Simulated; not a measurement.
# A ladder of settings on liquid (Cs,Li)F at 900 K (112 atoms), part 3 of 4

Aim: see how far forces, energy, pressure and gap of liquid (Cs,Li)F at 900 K (112 atoms) move when the settings change, and what each change costs. A setting counts as converged where the r.m.s. difference of forces stays under 1 % of the r.m.s. force.

Kohn-Sham DFT, PBE, PAW (set soft_2), plane waves.

The cell: 22 Cs, 34 Li and 56 F. The starting topology of bonds comes from the classical model. The ion parameters were fitted for water, not for melts. Only the Γ point is sampled, in a cell whose shortest periodic width is 13 Å. No spin–orbit coupling is included.

So far. Step 6 (Support functions low): Forces differ from the reference by 0.60 meV/Å r.m.s., 0.15 % of their size, well within a tolerance of 1 %; the energy by -4.1 meV/atom. It took 2.2 min and 16 cycles; the reference's time can't be set against it, since the two runs asked for unlike analyses. Step 7 (Cutoff 300 eV): Forces differ from the reference by 13 meV/Å r.m.s., 3.4 % of their size, over a tolerance of 1 %; the energy by +328 meV/atom. The setting is coarser than the default on purpose.

## Step 8: Charge -1 (smearing 0.025 eV, spin polarised)

One electron is added with the atoms held, which probes the frontier levels; spin is allowed. Besides, the occupations change to fermi-dirac smearing of 0.025 eV.

The input, input.yaml:

```yaml
crystal:
  lattice:
    - [13.15098, 0.0, 0.0]
    - [0.0, 13.15098, 0.0]
    - [0.0, 0.0, 13.15098]
  atoms:
    [... the 112 atom lines of step 2 ...]
total_charge: -1
kpoints:
  mp_grid: { grid: [1, 1, 1] }
hamiltonian:
  xc: pbe
scf:
  occupations: { method: fermi_dirac, width: 0.025 }
  lower_state_search: "off"
output:
  forces: true
  stress: true
  populations: true
  dos:
    method: { smearing: { sigma: 0.08 } }
    de: 0.1
    projected: { site_lists: { Cs: [Cs], F: [F], Li: [Li] } }
  eigenvalues: true
  write_density: true
  write_potential: true
  volumetric_format: npy
magnetization:
  spin_polarized: true
```

On the command line:

```bash
> dft run input.yaml --threads 8 --pin off --max-ram 15872MiB --backend cpu --events-out ev --progress --plain --runs-dir out
```

Numbers of over 12 decimals in the logs are rounded to 6 here.

Output:

```text
[...]
Crystal: 112 atoms, lattice volume = 2274.439 Å³
Basis set: ecut = 420 eV, 44299 PW (Γ), exchange–correlation on 180×180×180 points (8 copies of the dense FFT grid, shifted against one another)
Bands: 459, of which v1, the nominal top of the filled ones, is band 347 counted from 1 (346 counted from 0)
Symmetry: 1 space group operations
[...]
k-points: 1
[...]
SCF iter   1: F=—  HF=-177213.297390 eV  |F-HF|=—  |Δ(HF+E_count)|=         —  Δρ=8.18e-2 (↑8.18e-2 ↓8.18e-2)  dr2=1.14e3  dr2_m=0.00e0  M=0.000 μB ∫|m|=0.000 μB  β_m=0.30  ethr=3.10e-3  ⟨swp⟩=8.0  Hψ=2181  notcnv=0  defer=55
[...]
spin=Collinear: Resta preconditioning applied to the charge; magnetization (m = ρ↑ − ρ↓) channel mixes plain (no charge-response kernel on spin).
SCF iter   2: F=—  HF=-177149.476616 eV  |F-HF|=—  |Δ(HF+E_count)|=    6.38e1  Δρ=3.26e-2 (↑3.26e-2 ↓3.26e-2)  dr2=9.19e1  dr2_m=0.00e0  M=0.000 μB ∫|m|=0.000 μB  β_m=0.29  ethr=3.10e-3  ⟨swp⟩=4.0  Hψ=1138  notcnv=0  defer=90
SCF iter   3: F=—  HF=-177131.162782 eV  |F-HF|=—  |Δ(HF+E_count)|=    1.83e1  Δρ=1.76e-2 (↑1.76e-2 ↓1.76e-2)  dr2=4.06e1  dr2_m=0.00e0  M=0.000 μB ∫|m|=0.000 μB  β_m=0.55  ethr=3.10e-3  ⟨swp⟩=3.0  Hψ=855  notcnv=0  defer=107
[...]
SCF iter  16: F=—  HF=-177117.717608 eV  |F-HF|=—  |Δ(HF+E_count)|=   1.55e-6  Δρ=1.19e-6 (↑1.19e-6 ↓1.19e-6)  dr2=2.33e-7  dr2_m=0.00e0  M=0.000 μB ∫|m|=0.000 μB  β_m=0.85  ethr=9.95e-10  ⟨swp⟩=2.0  Hψ=659  notcnv=0  defer=105
SCF iter  17: F=-177117.717609 eV  HF=-177117.717609 eV  |F-HF|=6.58e-9  |Δ(HF+E_count)|=   2.28e-7  Δρ=6.22e-7 (↑6.22e-7 ↓6.22e-7)  dr2=4.07e-8  dr2_m=0.00e0  M=0.000 μB ∫|m|=0.000 μB  ethr=1.44e-11  ⟨swp⟩=17.0  Hψ=3822  notcnv=0
SCF 1 converged in 17 iterations: F = -177117.717609 eV  dr2 = 4.07e-8
[...]
SCF converged after 17 iterations
Magnetization: 0.0000 μB (346.5000 up, 346.5000 down)
Absolute magnetization: 0.0000 μB (∫|ρ↑−ρ↓|)
[...]
Per-site moments (μB) at R_I (Å): [(0.0, 1.172843), (0.0, 1.093499), (0.0, 1.088189), (0.0, 1.090224), (0.0, 1.117356), (0.0, 1.228870), (0.0, 1.132381), (0.0, 1.125080), [...]
Free energy (F): -177117.717609 eV
[...]
Internal energy: -177117.682951 eV  (E = F + TS)
E sigma→0 (E₀):  -177117.700280 eV
Entropy (-TS):   -0.034657 eV (-0.309 meV/atom)
Fermi energy:    5.419180 eV
[...]
Σ components = -177117.717609   (vs F -177117.717609, Δ=0.00e0)
--- Forces (eV/Å), atoms counted from 1 ---
  atom   1  Cs     0.15300731    -0.04437588    -0.21293004
  atom   2  Cs     0.15175273     0.52602695     0.43035157
  atom   3  Cs    -0.62194336     0.25010659    -0.18360676
  atom   4  Cs    -0.48772189    -0.54908562     0.15514332
[...]
atom 112  F      0.60643508    -0.26206114    -0.03990372
  max |Σ_I F_I| component: 1.07e-4 eV/Å
--- Stress (GPa, compression-positive) ---
       -2.098681      -0.000651       0.319048
       -0.000651      -2.110668       0.297425
        0.319047       0.297426      -2.087208
  P = ⅓ Tr σ = -2.0989 GPa (-20.989 kbar)
--- Band table (eV) ---
[...]
--- Löwdin populations: 112 sites ---
  site symbol       q [e]    m [muB]
     0     Cs      8.0884     0.0000
     1     Cs      8.0774     0.0000
     2     Cs      8.0842     0.0000
[...]
111      F      7.7736     0.0000
  spilling = 0.006760 (of n_electrons = 693.000000)
```

Wall time 22 s (8 threads of Intel Xeon Platinum 8488C (Sapphire Rapids), shared host); peak memory 5.1 GiB.

The program notes that spin was on with no starting moments.

Keys that differ from the reference: magnetization.spin_polarized = true, scf.lower_state_search = "off", scf.occupations.method = "fermi_dirac", scf.occupations.width = 0.025 and total_charge = -1.

Forces differ from the reference by 24 meV/Å r.m.s., 6.0 % of their size. It took 1.6 times the reference's time (shared host, so rough). The charged cell sits on a uniform background, and 2 levels, counted over both spins, are partly filled, with a moment of 0.00 μB; smearing, self-interaction or a start without moments can each leave the charge so.

Numbers from this run:

- free energy: -177117.7176 eV
- free energy per atom: -1581.4082 eV/atom
- SCF cycles: 17
- pressure: -2.099 GPa
- r.m.s. force component: 0.3962 eV/Å
- longest force: 1.582 eV/Å
- Fermi energy: 5.419 eV
- levels partly filled by over 2 per cent: 2
- spilling of the projection: 0.00676

Length of the force by element and coordination:

| element | coordination | atoms | mean length of the force (eV/Å) | spread | least | most |
| --- | --- | --- | --- | --- | --- | --- |
| Cs | all | 22 | 0.696 | 0.352 | 0.210 | 1.39 |
| Cs | 4 | 1 | 0.243 | 0 | 0.243 | 0.243 |
| Cs | 5 | 10 | 0.714 | 0.315 | 0.324 | 1.21 |
| Cs | 6 | 6 | 0.664 | 0.155 | 0.391 | 0.885 |
| Cs | 7 | 4 | 0.641 | 0.472 | 0.210 | 1.39 |
| Cs | 8 | 1 | 1.38 | 0 | 1.38 | 1.38 |
| F | all | 56 | 0.691 | 0.242 | 0.264 | 1.58 |
| F | 3 | 6 | 0.519 | 0.11 | 0.383 | 0.704 |
| F | 4 | 17 | 0.750 | 0.211 | 0.398 | 1.08 |
| F | 5 | 26 | 0.712 | 0.264 | 0.269 | 1.58 |
| F | 6 | 7 | 0.620 | 0.232 | 0.264 | 0.959 |
| Li | all | 34 | 0.485 | 0.200 | 0.127 | 1.08 |
| Li | 3 | 12 | 0.564 | 0.252 | 0.223 | 1.08 |
| Li | 4 | 14 | 0.434 | 0.158 | 0.127 | 0.724 |
| Li | 5 | 8 | 0.454 | 0.127 | 0.341 | 0.729 |

Löwdin charges by element and coordination (they lack the spilled electrons, 0.042 e an atom on average):

| element | coordination | atoms | mean charge (e) | spread | least | most |
| --- | --- | --- | --- | --- | --- | --- |
| Cs | all | 22 | 0.913 | 0.0175 | 0.879 | 0.951 |
| Cs | 4 | 1 | 0.908 | 0 | 0.908 | 0.908 |
| Cs | 5 | 10 | 0.910 | 0.012 | 0.889 | 0.927 |
| Cs | 6 | 6 | 0.902 | 0.0182 | 0.879 | 0.925 |
| Cs | 7 | 4 | 0.926 | 0.0103 | 0.912 | 0.94 |
| Cs | 8 | 1 | 0.951 | 0 | 0.951 | 0.951 |
| F | all | 56 | -0.762 | 0.0123 | -0.796 | -0.733 |
| F | 3 | 6 | -0.761 | 0.0069 | -0.773 | -0.754 |
| F | 4 | 17 | -0.763 | 0.0106 | -0.784 | -0.744 |
| F | 5 | 26 | -0.762 | 0.013 | -0.796 | -0.735 |
| F | 6 | 7 | -0.761 | 0.0158 | -0.784 | -0.733 |
| Li | all | 34 | 0.773 | 0.0108 | 0.748 | 0.793 |
| Li | 3 | 12 | 0.773 | 0.011 | 0.748 | 0.791 |
| Li | 4 | 14 | 0.775 | 0.012 | 0.754 | 0.793 |
| Li | 5 | 8 | 0.770 | 0.007 | 0.763 | 0.785 |

States in the cell by windows of 1 eV, zero at the Fermi level; the larger projections on atomic orbitals stand beside the total:

| from (eV) | to (eV) | total up | total down | F p | Li s | Cs p | Cs s |
| --- | --- | --- | --- | --- | --- | --- | --- |
| -18 | -12 | 0.0 | 0.0 | 0.0 | 0.0 | 0.0 | 0.0 |
| -12 | -11 | 10.9 | 10.9 | 0.8 | 0.1 | 20.7 | 0.2 |
| -11 | -10 | 40.7 | 40.7 | 3.9 | 0.4 | 76.3 | 0.4 |
| -10 | -9 | 14.3 | 14.3 | 1.4 | 0.1 | 26.9 | 0.1 |
| -9 | -8 | 0.0 | 0.0 | 0.0 | 0.0 | 0.0 | 0.0 |
| -8 | -7 | 2.1 | 2.1 | 3.9 | 0.2 | 0.0 | 0.0 |
| -7 | -6 | 65.4 | 65.4 | 123.5 | 2.6 | 1.9 | 0.7 |
| -6 | -5 | 89.3 | 89.3 | 170.7 | 1.0 | 3.8 | 0.7 |
| -5 | -4 | 11.3 | 11.3 | 21.6 | 0.1 | 0.5 | 0.1 |
| -4 | -1 | 0.0 | 0.0 | 0.0 | 0.0 | 0.0 | 0.0 |
| -1 | 0 | 0.6 | 0.6 | 0.0 | 0.3 | 0.0 | 0.7 |
| 0 | 1 | 3.0 | 3.0 | 0.2 | 1.0 | 0.1 | 3.1 |
| 1 | 2 | 15.9 | 15.9 | 1.2 | 7.8 | 0.4 | 9.4 |
| 2 | 3 | 28.8 | 28.8 | 1.4 | 10.5 | 0.3 | 7.4 |
| 3 | 4 | 30.2 | 30.2 | 1.1 | 8.8 | 0.2 | 4.4 |

The curve was stored every 0.100 eV, coarse against its broadening of 0.08 eV, so these counts are rough.

Between -26 and -18 eV lie 156 more states.

The stored curve holds about 625 of the 693 electrons; the rest, give or take the few that broadening carries across the Fermi level, lie in deeper levels below its range.

The levels nearest the highest filled one (over half full), pooled over k-points and spins:

| level less the highest filled one (eV) | occupation |
| --- | --- |
| -0.0756 | 1 |
| -0.0756 | 1 |
| -0.0668 | 1 |
| -0.0668 | 1 |
| 0 | 1 |
| 0 | 1 |
| 4.71 | 0.5 |
| 4.71 | 0.5 |
| 5.44 | 0 |
| 5.44 | 0 |
| 5.58 | 0 |
| 5.58 | 0 |

Electrostatic potential energy in the ac plane at fractional y = 0.516, with atoms of Cs and Li and F within 0.2 Å of it. With pseudopotentials it is smooth inside the atoms' cores, unlike the true potential.

Ten even steps from '0' (-27 eV) to '9' (8 eV), each cell a mean:
```
9998999999999999999999999999999999999
9888899999999999988999999999999999999
9888899999999999888888899999999999999
9999999999999999888778899999999999999
9999999999999999988788899999999999999
9999999999411599988888999999999998889
8999988888200399999999999999999875567
7899863368866899999999999999998521124
6899840038999999998799998899997312222
7999976578999999950028874368998522213
9974479999999999960028840037898865457
9920029999999999998899875468999988889
9973379999999998889999999889999999999
9999999999999987557899997102999877899
9999999999548987557899996001897412689
9999999999768998888999999879997301689
9999999999999999999999999999998777889
9999999999999999999999888888999999999
9999999999999999999998876778999987899
9999998999965999999998877778999920289
9999887789711799999999988888999963599
9999863258988999999975699999999999999
9999874468999999999810059999999999999
9999988889999999999941289999999999999
```
Columns run along a (13.2 Å; values clipped at the 3rd and 97th percentile), rows up along c (13.2 Å). Atoms in or near the plane, at fractional coordinates: Cs at (0.92, 0.64), Li at (0.88, 0.36), Li at (0.18, 0.65), Li at (0.67, 0.56), F at (0.58, 0.05), F at (0.51, 0.58), F at (0.10, 0.51), F at (0.70, 0.41), F at (0.32, 0.73).

Valence density in the ac plane at fractional y = 0.516, with atoms of Cs and Li and F within 0.2 Å of it. It is the smooth field of the valence electrons, not physical close to the nuclei.

Ten steps, logarithmic in the rise over the least value, from '0' (0.00 × 1e0 e/Å³) to '9' (9.80 × 1e0 e/Å³), each cell a mean:
```
0122210000000000000122210000000000000
0011000000000000000000000000011000000
0000000000000000001111000000111100000
0000000000000000011221000000111000000
0001110001233210011211000000000000000
0012210013688621000100000000000001100
1011111013799731000000000000000133332
2100026632455310001100000000002355554
3100048840111000134532000000012453355
2112223310000001269974115530012455554
1257752100000000258974138850001234432
1379973100000000124431014420000011110
0257752100000000000000012343100000000
0012210012332101220000025897410010000
0000000013564211321000025897411476200
0000000013554211111000012453211586200
0000000001221100000000001111000011000
0000000000000000000000112210000011100
0000000000122100000001123321001245421
0000000002455420000000122221001478742
0000000112577521000011111110001356631
0000015531344310001256631100000122210
0122224420111000001489952100000000000
0233321000000000001368742000000000000
```
Columns run along a (13.2 Å), rows up along c (13.2 Å). Atoms in or near the plane, at fractional coordinates: Cs at (0.92, 0.64), Li at (0.88, 0.36), Li at (0.18, 0.65), Li at (0.67, 0.56), F at (0.58, 0.05), F at (0.51, 0.58), F at (0.10, 0.51), F at (0.70, 0.41), F at (0.32, 0.73).

## Step 9: What each setting buys

Each row is set against the plane-wave reference (Kohn-Sham DFT, PBE, PAW (set soft_2), plane waves; r.m.s. force component 0.399 eV/Å). Energies are set beside the reference only for runs with its functional, potentials and electron count. The program adds a Pulay correction for the finite basis to its stress, so pressure follows the cutoff otherwise than in a code without one. Times are for 8 threads of Intel Xeon Platinum 8488C (Sapphire Rapids), shared host. The reference's time includes grids, which some other runs skip.

| run | Δ force, r.m.s. (meV/Å) | share of r.m.s. force (%) | Δ energy (meV/atom) | Δ pressure (GPa) | Δ gap (eV) | cycles | time | host memory (GiB) |
| --- | --- | --- | --- | --- | --- | --- | --- | --- |
| reference | - | - | - | - | - | 9 | 14 s | 3.2 |
| functional BLYP | 35.8 | 8.97 | - | 0.757 | 0.0798 | 9 | 12 s | 3.2 |
| dispersion D3(BJ)+ATM | 6.58 | 1.65 | - | -0.820 | 0 | 9 | 13 s | 3.2 |
| functional r2SCAN (500 eV) | 29.8 | 7.48 | - | -1.12 | 0.634 | 10 | 30 s | 6.2 |
| support functions low | 0.596 | 0.149 | -4.07 | 0.0052 | -7.0e-4 | 16 | 2.2 min | 7.4 |
| cutoff 300 eV | 13.4 | 3.36 | 328 | -0.0171 | -0.0011 | 10 | 9.3 s | 2.1 |
| charge -1 (smearing 0.025 eV, spin polarised) | 24.0 | 6.01 | - | - | - | 17 | 22 s | 5.1 |

## Step 10: What the reference run shows

The comparisons rest on this run, so its electronic structure is set out here.

Length of the force by element:

| element | coordination | atoms | mean length of the force (eV/Å) | spread | least | most |
| --- | --- | --- | --- | --- | --- | --- |
| Cs | all | 22 | 0.704 | 0.355 | 0.185 | 1.46 |
| F | all | 56 | 0.688 | 0.249 | 0.223 | 1.61 |
| Li | all | 34 | 0.495 | 0.209 | 0.128 | 1.11 |

Löwdin charges by element (they lack the spilled electrons, 0.041 e an atom on average):

| element | coordination | atoms | mean charge (e) | spread | least | most |
| --- | --- | --- | --- | --- | --- | --- |
| Cs | all | 22 | 0.940 | 0.0124 | 0.921 | 0.974 |
| F | all | 56 | -0.761 | 0.0122 | -0.794 | -0.732 |
| Li | all | 34 | 0.780 | 0.012 | 0.756 | 0.802 |

Density of states as counts of states in windows of 1 eV (from the Fermi level), total and the larger projections:

| from (eV) | to (eV) | total | F p | Cs p |
| --- | --- | --- | --- | --- |
| -18 | -17 | 3.6 | 0.0 | 0.0 |
| -17 | -8 | 0.0 | 0.0 | 0.0 |
| -8 | -7 | 3.9 | 0.1 | 3.7 |
| -7 | -6 | 35.3 | 1.5 | 33.2 |
| -6 | -5 | 86.6 | 4.2 | 81.3 |
| -5 | -4 | 6.2 | 0.3 | 5.8 |
| -4 | -3 | 0.0 | 0.0 | 0.0 |
| -3 | -2 | 25.6 | 24.0 | 0.3 |
| -2 | -1 | 165.1 | 156.6 | 2.7 |
| -1 | 0 | 143.1 | 137.0 | 3.2 |
| 0 | 1 | 2.3 | 2.2 | 0.0 |
| 1 | 4 | 0.0 | 0.0 | 0.0 |
| 4 | 5 | 2.0 | 0.0 | 0.0 |

With fixed occupations the program's Fermi level is the highest filled level; weight inside the gap is the broadening of levels at its edges.

Between -26 and -18 eV lie 152 more states.

The stored curve holds about 624 of the 692 electrons; the rest, give or take the few that broadening carries across the Fermi level, lie in deeper levels below its range.

The levels nearest the highest filled one (over half full), pooled over k-points and spins:

| level less the highest filled one (eV) | occupation |
| --- | --- |
| -0.151 | 2 |
| -0.108 | 2 |
| -0.0944 | 2 |
| -0.0656 | 2 |
| -0.033 | 2 |
| 0 | 2 |
| 4.69 | 0 |
| 5.41 | 0 |
| 5.57 | 0 |
| 5.68 | 0 |
| 5.84 | 0 |
| 5.91 | 0 |

Valence density in the ac plane at fractional y = 0.516, with atoms of Cs and Li and F within 0.2 Å of it. It is the smooth field of the valence electrons, not physical close to the nuclei.

Values in units of 1e0 e/Å³, 13 rows by 16 columns, each cell a mean:
```
0.1 0.2 0.1 0.0 0.0 0.0 0.0 0.0 0.1 0.2 0.0 0.0 0.0 0.0 0.0 0.0
0.0 0.0 0.0 0.0 0.0 0.0 0.0 0.1 0.1 0.1 0.0 0.0 0.1 0.1 0.0 0.0
0.0 0.1 0.1 0.0 0.5 0.9 0.1 0.1 0.1 0.1 0.0 0.0 0.0 0.0 0.0 0.0
0.1 0.1 0.1 0.1 2.9 5.5 0.2 0.0 0.0 0.0 0.0 0.0 0.0 0.1 0.5 0.3
0.2 0.0 1.6 1.9 0.2 0.2 0.1 0.3 0.9 0.1 0.0 0.0 0.1 0.6 0.7 0.9
0.2 1.6 0.6 0.1 0.0 0.0 0.0 1.7 6.6 0.4 2.4 1.3 0.0 0.3 0.7 0.6
0.3 5.6 1.9 0.1 0.0 0.0 0.0 0.1 0.3 0.1 0.3 0.4 0.1 0.0 0.0 0.0
0.0 0.1 0.1 0.1 0.7 0.4 0.1 0.2 0.0 0.0 1.3 5.8 0.5 0.3 0.5 0.0
0.0 0.0 0.0 0.1 0.7 0.4 0.1 0.1 0.0 0.0 0.3 0.8 0.1 0.8 1.6 0.0
0.0 0.0 0.0 0.0 0.0 0.1 0.0 0.0 0.0 0.1 0.2 0.1 0.0 0.1 0.1 0.1
0.0 0.0 0.0 0.0 0.6 1.1 0.1 0.0 0.0 0.1 0.3 0.2 0.0 0.5 3.0 0.5
0.0 0.0 0.3 0.6 0.6 1.1 0.1 0.0 0.4 1.3 0.2 0.0 0.0 0.1 0.6 0.2
0.1 0.4 0.2 0.1 0.0 0.0 0.0 0.0 1.3 5.9 0.5 0.0 0.0 0.0 0.0 0.0
```
Columns run along a (13.2 Å), rows up along c (13.2 Å). Atoms in or near the plane, at fractional coordinates: Cs at (0.92, 0.64), Li at (0.88, 0.36), Li at (0.18, 0.65), Li at (0.67, 0.56), F at (0.58, 0.05), F at (0.51, 0.58), F at (0.10, 0.51), F at (0.70, 0.41), F at (0.32, 0.73).

(Continued in part 4 of 4.)

[Logs are printed without paths, hosts, clocks, repeated set-up lines and the standing remarks that a program may print on its own settings, such as how far it seeks lower states.]

[Hosts, paths, dates, database ids (printed as entryN), source tags and the programs' standing remarks are cut or masked in the printed files.]
